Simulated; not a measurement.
# CH on Zr(0001), hcp start, 2x2 cell: work function, bands and core levels

Wanted: core-level shifts and unfolded surface bands for CH on Zr(0001), hcp start, 2x2 cell.

Main program and level: unnamed code; DFT, PBE, plane-wave PAW, default files, scalar-relativistic.

## (1) The starting structure

The cell holds 4 atoms: 4 Zr. Cell: a = 3.230 Å, b = 3.230 Å, c = 22.755 Å, α = 90.0°, β = 90.0°, γ = 60.0°. It derives from Zr. Vacuum lies along c.

As a file:

```cif
data_structure
_symmetry_space_group_name_H-M 'P 1'
_symmetry_Int_Tables_number 1
_cell_length_a 3.2300
_cell_length_b 3.2300
_cell_length_c 22.7550
_cell_angle_alpha 90.000
_cell_angle_beta 90.000
_cell_angle_gamma 60.000
_cell_volume 205.59
loop_
_atom_site_label
_atom_site_type_symbol
_atom_site_fract_x
_atom_site_fract_y
_atom_site_fract_z
_atom_site_occupancy
Zr1 Zr 0.00000 0.00000 0.67040 1
Zr2 Zr 0.66667 0.66667 0.55680 1
Zr3 Zr 0.00000 0.00000 0.44320 1
Zr4 Zr 0.66667 0.66667 0.32960 1
```

## (2) The clean face

The clean face is the reference for what the added atoms change.

Input file input.yaml:

```yaml
crystal:
  lattice:
    - [3.23, 0.0, 0.0]
    - [1.615, 2.7972620542, 0.0]
    - [0.0, 0.0, 22.755]
  atoms:
    - { symbol: Zr, position: [0.0, 0.0, 0.670402109] }
    - { symbol: Zr, position: [0.666666667, 0.666666667, 0.556800703] }
    - { symbol: Zr, position: [0.0, 0.0, 0.443199297] }
    - { symbol: Zr, position: [0.666666667, 0.666666667, 0.329597891] }
kpoints:
  mp_grid: { grid: [18, 18, 1] }
scf:
  occupations: { method: fermi_dirac, width: 0.05 }
  n_extra_bands: 12
hamiltonian:
  xc: pbe
  pseudopotentials: { kind: paw }
output:
  forces: true
  write_potential: true
  volumetric_format: []
  dos:
    projected: true
    de: 0.05
    e_range: [-30, 12]
    method: { smearing: { sigma: 0.1, scheme: gaussian } }
efield:
  axis: 3
  dipole_correction: true
relax:
  f_tol: 0.03
  max_steps: 50
  constraints: [{ sites: [2, 3] }]
```

Launch:

```
$ dft run input.yaml --threads 8 --pin off --max-ram 20480MiB --backend cpu --events-out ev --progress --plain --runs-dir out
```

Numbers of over 12 decimals in the logs are rounded to 6 here.

Log:

```text
scf.n_extra_bands = 12 over 24 filled bands (N_el = 48.0): the run solves 36 bands
Engine: dft, aarch64-unknown-linux-gnu
Pseudopotentials: kind: paw
Pseudopotential: Zr, paw, valence charge 12, recommended cutoff 420 eV (normal), Zr.paw
Functional definition: PBE
  parameter kappa = 0.804
  parameter beta = 0.066725
  exchange = pbe_x(kappa = kappa, mu = beta*pi^2/3)
  correlation = pbe_c(beta = beta)
Crystal: 4 atoms, lattice volume = 205.595 Å³
Basis set: ecut = 420 eV, 4109 PW (Γ), exchange–correlation on 48×48×320 points (8 copies of the dense FFT grid, shifted against one another)
Bands: 36, of which v1, the nominal top of the filled ones, is band 24 counted from 1 (23 counted from 0)
Symmetry: 6 space group operations
k-points: 37 of 324 (time reversal used)
Non-local potential: Zr, projectors of the file, l = 0: 3, l = 1: 2, l = 2: 2, l = 3: 2
PAW form: soft (Blöchl's): semilocal exchange-correlation on the pseudo side does not see the compensation charge
PAW one-centre angular grid: Zr, 590 points (default); XC on 64 Gauss nodes
Initial density: superposition of atomic densities (neutral atoms: chi_scale 0, normalization atom), corrected by the library's trained network
Initial wavefunctions: pseudopotential atomic-orbital guess
Functional: x = pbe(κ = 0.804, μ = 0.219515), c = pbe(β = 0.066725)
SCF iter   1: F=—  HF=-16733.460048 eV  |F-HF|=—  |Δ(HF+E_count)|=         —  Δρ=5.03e-3  dr2=5.61e-1  ethr=1.77e-3  p=0.000 e·Å  D=6.24e-14 V/Å  ΔV_dip=-0.00 eV  dr2_dipole=1.52e-5  V_vac-E_F(+/−)=4.14/4.14 eV  ⟨swp⟩=5.5  Hψ=5623  notcnv=0  defer=12
efield: sawtooth ramp at fractional position 0.9500 (placed from the atoms, in the widest stretch of the axis that holds none; the zero of the levels goes with the place), width 0.1000; the density the first Hamiltonian is built on has a dipole p = 0.000 e·Å; the dipole correction subtracts the counter field D = 6.24e-14 V/Å, which shifts the + side's vacuum level by -0.00 eV against the − side's; the planar-averaged density in the ramp window peaks in size at 7.5e-5 e/Å³
preconditioner: auto → LDOS  [metal: Δε(μ)=0.020 eV  Ē_g=3.546 eV  σ=0.050 eV  W_gap=0.10  n_scr=14 (ndim 8)  ℏωp=10.4 eV  f_vac=0.462  D(μ)=7.38/eV (n_scr^D=72)  β→1.0]
SCF iter   2: F=—  HF=-16733.448030 eV  |F-HF|=—  |Δ(HF+E_count)|=   1.20e-2  Δρ=1.31e-3  dr2=9.06e-3  ethr=1.17e-3  p=0.000 e·Å  D=1.84e-5 V/Å  ΔV_dip=-0.00 eV  dr2_dipole=1.40e-5  V_vac-E_F(+/−)=4.16/4.16 eV  ⟨swp⟩=1.4  Hψ=1648  notcnv=0  defer=34
SCF iter   3: F=—  HF=-16733.448413 eV  |F-HF|=—  |Δ(HF+E_count)|=   3.83e-4  Δρ=4.71e-4  dr2=3.19e-3  ethr=1.89e-5  p=0.000 e·Å  D=2.74e-6 V/Å  ΔV_dip=-0.00 eV  dr2_dipole=2.43e-7  V_vac-E_F(+/−)=4.17/4.17 eV  ⟨swp⟩=2.4  Hψ=1897  notcnv=0  defer=76
SCF iter   4: F=—  HF=-16733.448494 eV  |F-HF|=—  |Δ(HF+E_count)|=   8.05e-5  Δρ=1.88e-4  dr2=2.17e-4  ethr=6.64e-6  p=-0.000 e·Å  D=-2.79e-6 V/Å  ΔV_dip=0.00 eV  dr2_dipole=1.57e-8  V_vac-E_F(+/−)=4.17/4.17 eV  ⟨swp⟩=1.0  Hψ=1254  notcnv=0  defer=76
iter 5 did not close the SCF: its close was put off for the readings that it lacked (scf_convergence_deferred on its scf_iter line)
SCF iter   5: F=-16733.448502 eV  HF=-16733.448500 eV  |F-HF|=1.80e-6  |Δ(HF+E_count)|=   6.88e-6  Δρ=6.21e-5  dr2=1.18e-5  ethr=4.51e-7  p=-0.000 e·Å  D=-1.94e-6 V/Å  ΔV_dip=0.00 eV  dr2_dipole=9.77e-9  V_vac-E_F(+/−)=4.17/4.17 eV  ⟨swp⟩=2.1  Hψ=1652  notcnv=0  defer=76
SCF iter   6: F=-16733.448506 eV  HF=-16733.448506 eV  |F-HF|=3.81e-7  |Δ(HF+E_count)|=   5.38e-6  Δρ=2.08e-5  dr2=1.88e-6  ethr=2.45e-8  p=-0.000 e·Å  D=-9.55e-7 V/Å  ΔV_dip=0.00 eV  dr2_dipole=1.60e-9  V_vac-E_F(+/−)=4.17/4.17 eV  ⟨swp⟩=12.5  Hψ=10880  notcnv=0
WARN: efield: at this solve's end the planar-averaged density reaches 1.23e-5 e/Å³ inside the ramp window [0.9061, 0.0939] (bound 1e-5 e/Å³); the window's nearer edge stands 5.36 Å from this solve's nearest atom along the axis. Its work functions, free energy, forces, stress, dipole, levels and responses can be off, and this figure does not tell by how much. A short vacuum, a low `basis.ecutwfc` or `basis.ecutrho_ratio` and negative occupations (`scf.occupations.method`) can put density there. See the manual's quickstart, § The vacuum guard
SCF 1 converged in 6 iterations: F = -16733.448506 eV  dr2 = 1.88e-6
  greatest PAW one-centre occupation: 0.996 electrons in one spin orbital (limit 2), on the Zr atom at site 3 (counted from 0), in its partial waves of l = 0
relax step   1: F+E_penalty+E_count = -16733.44850620 eV  Δ(F+E_penalty+E_count) = +0.000e0 eV  max|allowed force component| = 6.210e-1 eV/Å  Δτ_max = 0.0000 Å  (6 SCF iters, dr2 threshold 2.25e-5 eV, accepted)
Initial density: handed on by an earlier stage of this run
Initial wavefunctions: those handed on with the density
SCF iter   1: F=—  HF=-16733.588638 eV  |F-HF|=—  |Δ(HF+E_count)|=         —  Δρ=8.11e-3  dr2=1.67e0  ethr=3.10e-3  p=-0.000 e·Å  D=-1.32e-6 V/Å  ΔV_dip=0.00 eV  dr2_dipole=1.89e-1  V_vac-E_F(+/−)=4.16/4.16 eV  ⟨swp⟩=3.8  Hψ=3386  notcnv=0  defer=66
efield: sawtooth ramp at fractional position 0.9500 (handed on by an earlier solve), width 0.1000; the density the first Hamiltonian is built on has a dipole p = -0.000 e·Å; the dipole correction subtracts the counter field D = -1.32e-6 V/Å, which shifts the + side's vacuum level by +0.00 eV against the − side's; the planar-averaged density in the ramp window peaks in size at 1.3e-5 e/Å³
preconditioner: auto → LDOS  [metal: Δε(μ)=0.012 eV  Ē_g=3.621 eV  σ=0.050 eV  W_gap=0.06  n_scr=14 (ndim 8)  ℏωp=10.4 eV  f_vac=0.468  D(μ)=6.92/eV (n_scr^D=58)  β→1.0]
SCF iter   2: F=—  HF=-16733.496096 eV  |F-HF|=—  |Δ(HF+E_count)|=   9.25e-2  Δρ=4.90e-3  dr2=2.39e-1  ethr=3.10e-3  p=0.011 e·Å  D=1.01e-2 V/Å  ΔV_dip=-0.23 eV  dr2_dipole=4.12e-2  V_vac-E_F(+/−)=3.95/4.18 eV  ⟨swp⟩=2.1  Hψ=2208  notcnv=0  defer=74
SCF iter   3: F=—  HF=-16733.477907 eV  |F-HF|=—  |Δ(HF+E_count)|=   1.82e-2  Δρ=1.97e-3  dr2=5.40e-2  ethr=4.98e-4  p=0.005 e·Å  D=4.81e-3 V/Å  ΔV_dip=-0.11 eV  dr2_dipole=9.21e-3  V_vac-E_F(+/−)=4.08/4.19 eV  ⟨swp⟩=2.6  Hψ=2081  notcnv=0  defer=74
SCF iter   4: F=—  HF=-16733.472886 eV  |F-HF|=—  |Δ(HF+E_count)|=   5.02e-3  Δρ=4.36e-4  dr2=5.42e-3  ethr=1.13e-4  p=0.005 e·Å  D=4.41e-3 V/Å  ΔV_dip=-0.10 eV  dr2_dipole=2.12e-3  V_vac-E_F(+/−)=4.09/4.19 eV  ⟨swp⟩=2.3  Hψ=1855  notcnv=0  defer=74
[...]
SCF iter   3: F=—  HF=-16733.493828 eV  |F-HF|=—  |Δ(HF+E_count)|=   3.51e-3  Δρ=7.23e-4  dr2=4.08e-3  ethr=1.16e-4  p=0.001 e·Å  D=1.27e-3 V/Å  ΔV_dip=-0.03 eV  dr2_dipole=1.04e-4  V_vac-E_F(+/−)=4.16/4.19 eV  ⟨swp⟩=2.0  Hψ=1980  notcnv=0  defer=73
SCF iter   4: F=—  HF=-16733.493109 eV  |F-HF|=—  |Δ(HF+E_count)|=   7.20e-4  Δρ=2.02e-4  dr2=1.56e-4  ethr=8.51e-6  p=0.001 e·Å  D=8.64e-4 V/Å  ΔV_dip=-0.02 eV  dr2_dipole=3.19e-5  V_vac-E_F(+/−)=4.17/4.19 eV  ⟨swp⟩=2.1  Hψ=1970  notcnv=0  defer=75
SCF iter   5: F=-16733.493143 eV  HF=-16733.493151 eV  |F-HF|=8.34e-6  |Δ(HF+E_count)|=   4.28e-5  Δρ=6.62e-5  dr2=1.64e-5  ethr=3.68e-8  p=0.001 e·Å  D=6.28e-4 V/Å  ΔV_dip=-0.01 eV  dr2_dipole=1.21e-6  V_vac-E_F(+/−)=4.17/4.18 eV  ⟨swp⟩=14.5  Hψ=11632  notcnv=0
WARN: efield: at this solve's end the planar-averaged density reaches 1.04e-5 e/Å³ inside the ramp window [0.9048, 0.0927] (bound 1e-5 e/Å³); the window's nearer edge stands 5.39 Å from this solve's nearest atom along the axis. Its work functions, free energy, forces, stress, dipole, levels and responses can be off, and this figure does not tell by how much. A short vacuum, a low `basis.ecutwfc` or `basis.ecutrho_ratio` and negative occupations (`scf.occupations.method`) can put density there. See the manual's quickstart, § The vacuum guard
SCF 3 converged in 5 iterations: F = -16733.493143 eV  dr2 = 1.64e-5
relax step   3: F+E_penalty+E_count = -16733.49314299 eV  Δ(F+E_penalty+E_count) = -2.055e-2 eV  max|allowed force component| = 6.888e-2 eV/Å  Δτ_max = 0.0614 Å  (5 SCF iters, dr2 threshold 1.77e-5 eV, accepted)
SCF iter   1: F=—  HF=-16733.494418 eV  |F-HF|=—  |Δ(HF+E_count)|=         —  Δρ=6.57e-4  dr2=1.44e-2  ethr=2.00e-4  p=0.001 e·Å  D=6.28e-4 V/Å  ΔV_dip=-0.01 eV  dr2_dipole=3.05e-3  V_vac-E_F(+/−)=4.17/4.18 eV  ⟨swp⟩=2.2  Hψ=2245  notcnv=0  defer=72
efield: sawtooth ramp at fractional position 0.9488 (handed on by an earlier solve), width 0.1000; the density the first Hamiltonian is built on has a dipole p = 0.001 e·Å; the dipole correction subtracts the counter field D = 6.28e-4 V/Å, which shifts the + side's vacuum level by -0.01 eV against the − side's; the planar-averaged density in the ramp window peaks in size at 1.0e-5 e/Å³
preconditioner: auto → LDOS  [metal: Δε(μ)=0.013 eV  Ē_g=3.573 eV  σ=0.050 eV  W_gap=0.07  n_scr=14 (ndim 8)  ℏωp=10.4 eV  f_vac=0.465  D(μ)=7.40/eV (n_scr^D=72)  β→1.0]
SCF iter   2: F=—  HF=-16733.493860 eV  |F-HF|=—  |Δ(HF+E_count)|=   5.57e-4  Δρ=3.31e-4  dr2=9.55e-4  ethr=3.00e-5  p=0.001 e·Å  D=1.10e-3 V/Å  ΔV_dip=-0.02 eV  dr2_dipole=1.00e-6  V_vac-E_F(+/−)=4.16/4.18 eV  ⟨swp⟩=1.0  Hψ=1628  notcnv=0  defer=72
SCF iter   3: F=—  HF=-16733.493821 eV  |F-HF|=—  |Δ(HF+E_count)|=   3.93e-5  Δρ=1.34e-4  dr2=1.77e-4  ethr=1.99e-6  p=0.001 e·Å  D=8.84e-4 V/Å  ΔV_dip=-0.02 eV  dr2_dipole=2.48e-6  V_vac-E_F(+/−)=4.16/4.18 eV  ⟨swp⟩=2.1  Hψ=1839  notcnv=0  defer=72
SCF iter   4: F=—  HF=-16733.493797 eV  |F-HF|=—  |Δ(HF+E_count)|=   2.43e-5  Δρ=2.85e-5  dr2=8.63e-6  ethr=3.69e-7  p=0.001 e·Å  D=9.43e-4 V/Å  ΔV_dip=-0.02 eV  dr2_dipole=9.18e-7  V_vac-E_F(+/−)=4.16/4.18 eV  ⟨swp⟩=2.2  Hψ=1732  notcnv=0  defer=72
SCF iter   5: F=—  HF=-16733.493673 eV  |F-HF|=—  |Δ(HF+E_count)|=   1.24e-4  Δρ=8.75e-6  dr2=3.06e-7  ethr=1.80e-8  p=0.001 e·Å  D=9.68e-4 V/Å  ΔV_dip=-0.02 eV  dr2_dipole=4.28e-10  V_vac-E_F(+/−)=4.16/4.18 eV  ⟨swp⟩=1.7  Hψ=1507  notcnv=0  defer=72
SCF iter   6: F=-16733.493673 eV  HF=-16733.493673 eV  |F-HF|=4.25e-9  |Δ(HF+E_count)|=   9.12e-8  Δρ=2.43e-6  dr2=2.10e-8  ethr=2.08e-10  p=0.001 e·Å  D=9.75e-4 V/Å  ΔV_dip=-0.02 eV  dr2_dipole=1.40e-9  V_vac-E_F(+/−)=4.16/4.18 eV  ⟨swp⟩=12.7  Hψ=9098  notcnv=0
WARN: efield: at this solve's end the planar-averaged density reaches 1.02e-5 e/Å³ inside the ramp window [0.9048, 0.0927] (bound 1e-5 e/Å³); the window's nearer edge stands 5.39 Å from this solve's nearest atom along the axis. Its work functions, free energy, forces, stress, dipole, levels and responses can be off, and this figure does not tell by how much. A short vacuum, a low `basis.ecutwfc` or `basis.ecutrho_ratio` and negative occupations (`scf.occupations.method`) can put density there. See the manual's quickstart, § The vacuum guard
SCF 4 converged in 6 iterations: F = -16733.493673 eV  dr2 = 2.10e-8
relax step   4: F+E_penalty+E_count = -16733.49367286 eV  Δ(F+E_penalty+E_count) = -5.299e-4 eV  max|allowed force component| = 2.473e-2 eV/Å  Δτ_max = 0.0110 Å  (6 SCF iters, accepted)
NSCF: frozen V_eff on 37 k-points
the band table was solved once a step of the walk had ended and its energy, with any forces and stress, was formed, with the checks that follow a solve (6172 applications of the Hamiltonian). They found nothing against the state; the energy, forces and stress were not computed again (output.eigenvalues in the input reference)
WARN: The output density's exchange-correlation potential varies sharply where the density is thin. Do not read a vacuum level from v_tot or v_xc, or from such a field of the output density. On a cell that repeats whose density bears no net charge and no dipole along the vacuum's axis use v_es (v_loc + v_h of the components); under efield.dipole_correction with no amplitude use v_es + v_field, which holds any externa [...]
SCF converged after 6 iterations
Free energy (F): -16733.493673 eV
Harris-Foulkes:  -16733.493673 eV  (|F-HF|=4.25e-9)
Internal energy: -16733.434026 eV  (E = F + TS)
E sigma→0 (E₀):  -16733.463850 eV
Entropy (-TS):   -0.059646 eV (-14.912 meV/atom)
Fermi energy:    4.185520 eV
Dipole field:    D = 0.001024 V/Å  (p = 0.001164 e·Å, saw-weighted, corrected)
Work function:   Φ+ = 4.1589 eV   Φ− = 4.1823 eV
Levels:          The Fermi level and band energies are counted from a zero that moves with the ramp; work functions are not
Vacuum region:   at the solve's end the planar-averaged density reaches 1.02e-5 e/Å³ inside the ramp window [0.9048, 0.0927] (bound 1e-5 e/Å³)
--- Per-component energies (eV) ---
  E_band       = -857.750131
  E_kinetic    = 1325.804282
  E_local      = -29614.388515  (includes V_loc(G=0)·N_el)
  E_nonlocal   = 323.541958
  E_hartree    = 14094.151157
  E_xc         = -642.804208
  E_vxc        = -758.561520  (∫ρ·V_xc dr)
  E_paw        = -11816.647275  (= ΣΔE_a)
  E_vpaw       = -322.451349  (= ΣTr[D̂ρ^β])
  E_aug_tail   = 0.000098  (compensation charges beyond the density's cutoff)
  E_efield     = 0.000001  (sawtooth field / dipole correction)
  E_vefield    = -0.001701  (∫n·V_field dr)
  E_ewald      = 9596.908477
  E_smearing   = -0.059646  (= −TS)
  E_closure    = 0.000000  (closes the sum)
  Σ components = -16733.493673   (vs F -16733.493673, Δ=0.00e0)
--- Forces (eV/Å), atoms counted from 1 ---
  atom   1  Zr    -0.00000000     0.00000000     0.00304975
  atom   2  Zr     0.00000000     0.00000000    -0.02472945
  atom   3  Zr     0.00000000     0.00000000    -0.50665539
  atom   4  Zr    -0.00000000    -0.00000000     0.52829765
  max |Σ_I F_I| component: 3.74e-5 eV/Å
--- Band table (eV; the first three rows and the last of 37) ---
  k-point 0: bands = [... 20 lower, 3.9329, 4.2358, 4.7262, 4.8150, 4.9547, 4.9547, 5.0520, 5.0520, ... 8 higher]
  k-point 1: bands = [... 20 lower, 3.8918, 4.2370, 4.6202, 4.6880, 4.9041, 5.0092, 5.0217, 5.1219, ... 8 higher]
  k-point 2: bands = [... 20 lower, 3.7568, 4.1526, 4.3788, 4.4838, 4.6935, 4.8426, 5.1105, 5.2078, ... 8 higher]
  k-point 36: bands = [... 20 lower, 3.1487, 3.3630, 3.4368, 4.2308, 4.2468, 4.2951, 4.3473, 4.4526, ... 8 higher]
--- Relaxed structure (4 steps of the walk, 4 accepted, 0 SCFs on fresh bases) ---
  F+E_penalty+E_count = -16733.49367286 eV   max|allowed force component| = 2.473e-2 eV/Å
  atoms:
    - { symbol: Zr, position: [7.25988054477476e-19, 0, 0.667617] }
    - { symbol: Zr, position: [0.666667, 0.666667, 0.560772] }
    - { symbol: Zr, position: [0.0, 0.0, 0.443199] }
    - { symbol: Zr, position: [0.666667, 0.666667, 0.329598] }
```

Wall time 10 s (8 threads of Arm Neoverse V1, shared host); peak memory 0.77 GiB.

Step by step:

```
step  energy less that of the first step (eV)  largest force component (eV/Å)
   1                                   0.0000                          0.6210
   2                                  -0.0241                          0.5316
   3                                  -0.0446                          0.0689
   4                                  -0.0452                          0.0247
```

Forces are held to the 6 operations that the run works with; a distortion that breaks them can't arise in this run.

The atoms that moved most (Å):

| atom | dx | dy | dz | length |
| --- | --- | --- | --- | --- |
| Zr2 | 0.000 | 0.000 | 0.090 | 0.090 |
| Zr1 | 0.000 | 0.000 | -0.063 | 0.063 |

This step gave:

| Quantity | Value |
| --- | --- |
| free energy | -16733.4937 eV |
| energy at zero smearing | -16733.4638 eV |
| smearing term TS | 0.05965 eV |
| Fermi energy | 4.186 eV |
| symmetry operations | 6 |
| zero of energy | Fermi level |
| share of occupied states in no projected shell | 0.0069 of the occupied states in the window |
| DOS at the Fermi level | 7.377 states/eV/cell |
| work function, upper face | 4.159 eV |
| work function, lower face | 4.181 eV |

Maxima picked by a test of local sharpness, so broad peaks and shoulders can be missing; peaks within 0.45 eV of a curve's cut are left out. Valence peaks, by row:

```csv
photon energy (eV),binding energy (eV),height (% of the maximum within 13 eV),main shell,its share (%)
21.2,2,72.38,Zr 4d,99.65
21.2,0.85,100,Zr 4d,99.73
21.2,0.25,71.77,Zr 4d,99.65
40.8,26.7,673.8,Zr 4p,99.55
40.8,2,72.5,Zr 4d,98.58
40.8,0.85,100,Zr 4d,99.23
40.8,0.25,74.14,Zr 4d,99.14
60,26.7,746.6,Zr 4p,99.54
60,2.05,74.79,Zr 4d,92.43
60,0.85,100,Zr 4d,96.24
60,0.25,74.37,Zr 4d,95.86
1487,26.7,1922,Zr 4p,99.81
1487,2.05,76.3,Zr 4d,88.53
1487,0.85,100,Zr 4d,94.24
1487,0.25,72.11,Zr 4d,93.18
5415,26.7,5403,Zr 4p,99.87
5415,2.25,100,Zr 5s,56.64
5415,0.8,96.56,Zr 4d,67.34
5415,0.25,72.63,Zr 4d,64.37
```

From the Fermi level. The planar mean, electrostatic potential by z:

```
z (Å)  planar mean, electrostatic potential (eV)
  0.0                                       4.17
  0.5                                       4.18
  1.0                                       4.18
  1.5                                       4.18
  2.0                                       4.18
  2.5                                       4.18
  3.0                                       4.18
  3.5                                       4.17
  4.0                                       4.15
  4.5                                       4.09
  5.0                                       3.91
  5.5                                       3.39
  6.0                                       1.97
  6.5                                      -1.82
  7.0                                      -11.4
  7.5                                      -18.0
  8.0                                      -11.0
  8.5                                      -1.52
  9.0                                     -0.799
  9.5                                      -8.88
 10.0                                      -17.6
 10.5                                      -12.9
 11.0                                      -2.53
 11.5                                      0.136
 12.0                                      -5.10
 12.5                                      -15.8
 13.0                                      -15.9
 13.5                                      -5.47
 14.0                                      -1.09
 14.5                                      -6.53
 15.0                                      -16.7
 15.5                                      -15.4
 16.0                                      -4.73
 16.5                                      0.926
 17.0                                       2.98
 17.5                                       3.75
 18.0                                       4.02
 18.5                                       4.11
 19.0                                       4.14
 19.5                                       4.15
 20.0                                       4.16
 20.5                                       4.16
 21.0                                       4.16
 21.5                                       4.16
 22.0                                       4.16
 22.5                                       4.17
```

The spectra weight each projected shell by its atomic cross section (Dirac–Hartree–Slater) and angular factor, for linear light with the analyser at 0° from the polarisation. Broadening, on top of any smearing of the DOS itself: a Gaussian of 0.35 eV and a Lorentzian of 0.1 eV plus 0 times the binding energy (full widths), Fermi edge at 77 K. Each atom is damped by exp[−depth/(λ cos θ)], θ = 30° from the normal, λ from the universal curve. Curves are cut 10 eV under the photon energy, above any shell that the free atom's threshold puts out of reach, or at the lower edge of the window: 11.2 eV at 21.2 eV, 29.1 eV at 40.8 eV, 29.1 eV at 60 eV, 29.1 eV at 1486.7 eV and 29.1 eV at 5414.7 eV. Dipole terms alone, which is rough above 3 keV; no background, satellites or final-state effects.

How the area divides among the shells (%):

```csv
shell,21.2 eV,40.8 eV,60 eV,1486.7 eV,5414.7 eV
Zr 5s,0.3,0.4,2.0,1.4,3.0
Zr 4p,0.0,76.0,77.0,89.3,94.5
Zr 4d,99.5,23.6,20.9,9.2,2.4
```

At the Fermi level the DOS is 7.38 states/eV a cell, and on the broadened curves Zr 4d holds 86 % of the total there.

(Continued in part 2 of 5.)

[Logs are printed without paths, hosts, clocks, repeated set-up lines and the standing remarks that a program may print on its own settings, such as how far it seeks lower states.]

[Hosts, paths, dates, database ids (printed as entryN), source tags and the programs' standing remarks are cut or masked in the printed files.]

[Maps of the electrostatic potential energy from the program leave out the sawtooth potential of an applied field or a dipole correction, so their vacuum need not be flat; work functions include it.]
